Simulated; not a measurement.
# 1T-MnSeTe monolayer: dipole of the cell against applied field, fitted and tested on a withheld row

System: 1T-MnSeTe monolayer, 1 Te, 1 Mn and 1 Se in the cell. Cell as run: a = 3.547, b = 3.547, c = 21.028 Å, angles 90.0, 90.0, 120.0°, 3 atoms. From the study “1T-MnSeTe monolayer in a perpendicular field”.

Method: plane-wave DFT, LDA+U, built-in PAW (set soft_1); response to a field along the normal, atoms held; PAW set soft_1. The program's warnings: filled band counts differ across k points, stability check not made and xc potential rough in thin density. There is no gap over 0.03 eV, with or without the field. Spin-orbit coupling is left out, which matters for the bands of elements this heavy.

Computed values, one withheld:

```
applied field (V/Å)  dipole of the cell (e·Å)
              -0.05                   -0.0566
                  0                         ?
               0.05                   -0.0231
                0.1                   -0.0063
                0.2                    0.0273
                0.3                    0.0610
```

Fit the rows given and predict the dipole of the cell at applied field = 0 V/Å.

**Law.** In a weak field the induced dipole is proportional to the field, so the points should lie on a straight line whose intercept is the permanent dipole. In symbols, p = c0 + c1 F, with dipole of the cell in e·Å.

**Fit.** Least squares on 5 rows: the means are 0.12 for F and 4.6000e-4 for the value; the sums about the means are Sxx = 0.073 and Sxy = 0.024529. So c1 = Sxy/Sxx = 0.336014 and c0 = 4.6000e-4 − c1 × 0.12 = -0.039862.

```
applied field (V/Å)  computed       fit  computed − fit
              -0.05   -0.0566  -0.05666         0.00006
               0.05   -0.0231  -0.02306        -0.00004
                0.1   -0.0063  -0.00626        -0.00004
                0.2    0.0273   0.02734        -0.00004
                0.3    0.0610   0.06094         0.00006
```

The slope, 0.336 e Å²/V, is the response of the cell; times 14.40 eV Å it is a polarisability volume α of 4.84 Å³. Over the cell's area of 10.9 Å², 4πα/A = 5.58 Å, which in a slab model is d (1 − 1/ε).

**Prediction.** At applied field = 0 V/Å the law predicts -0.03986 e·Å. The computed value is -0.0399 e·Å, within one unit of its last digit of the prediction. The row lies between fitted rows, so this is an interpolation. The miss is of the size of the rounding of the printed values.

Measured cost of this study's runs, whether or not they are used above (LDA+U, spin-polarised, MnTeSe, 3 atoms, k-mesh 18×18×1, cutoff 420 eV), all on 4 threads of Arm Neoverse V1, shared host:

| run | runs | wall time |
| --- | --- | --- |
| SCF, bands and DOS | 2 | 45 to 46 s each |
| SCF and bands | 4 | 39 to 40 s each |

[Logs are printed without paths, hosts, clocks, repeated set-up lines and the standing remarks that a program may print on its own settings, such as how far it seeks lower states.]

[Hosts, paths, dates, database ids (printed as entryN), source tags and the programs' standing remarks are cut or masked in the printed files.]

[Maps of the electrostatic potential energy from the program leave out the sawtooth potential of an applied field or a dipole correction, so their vacuum need not be flat; planar profiles and work functions include it.]
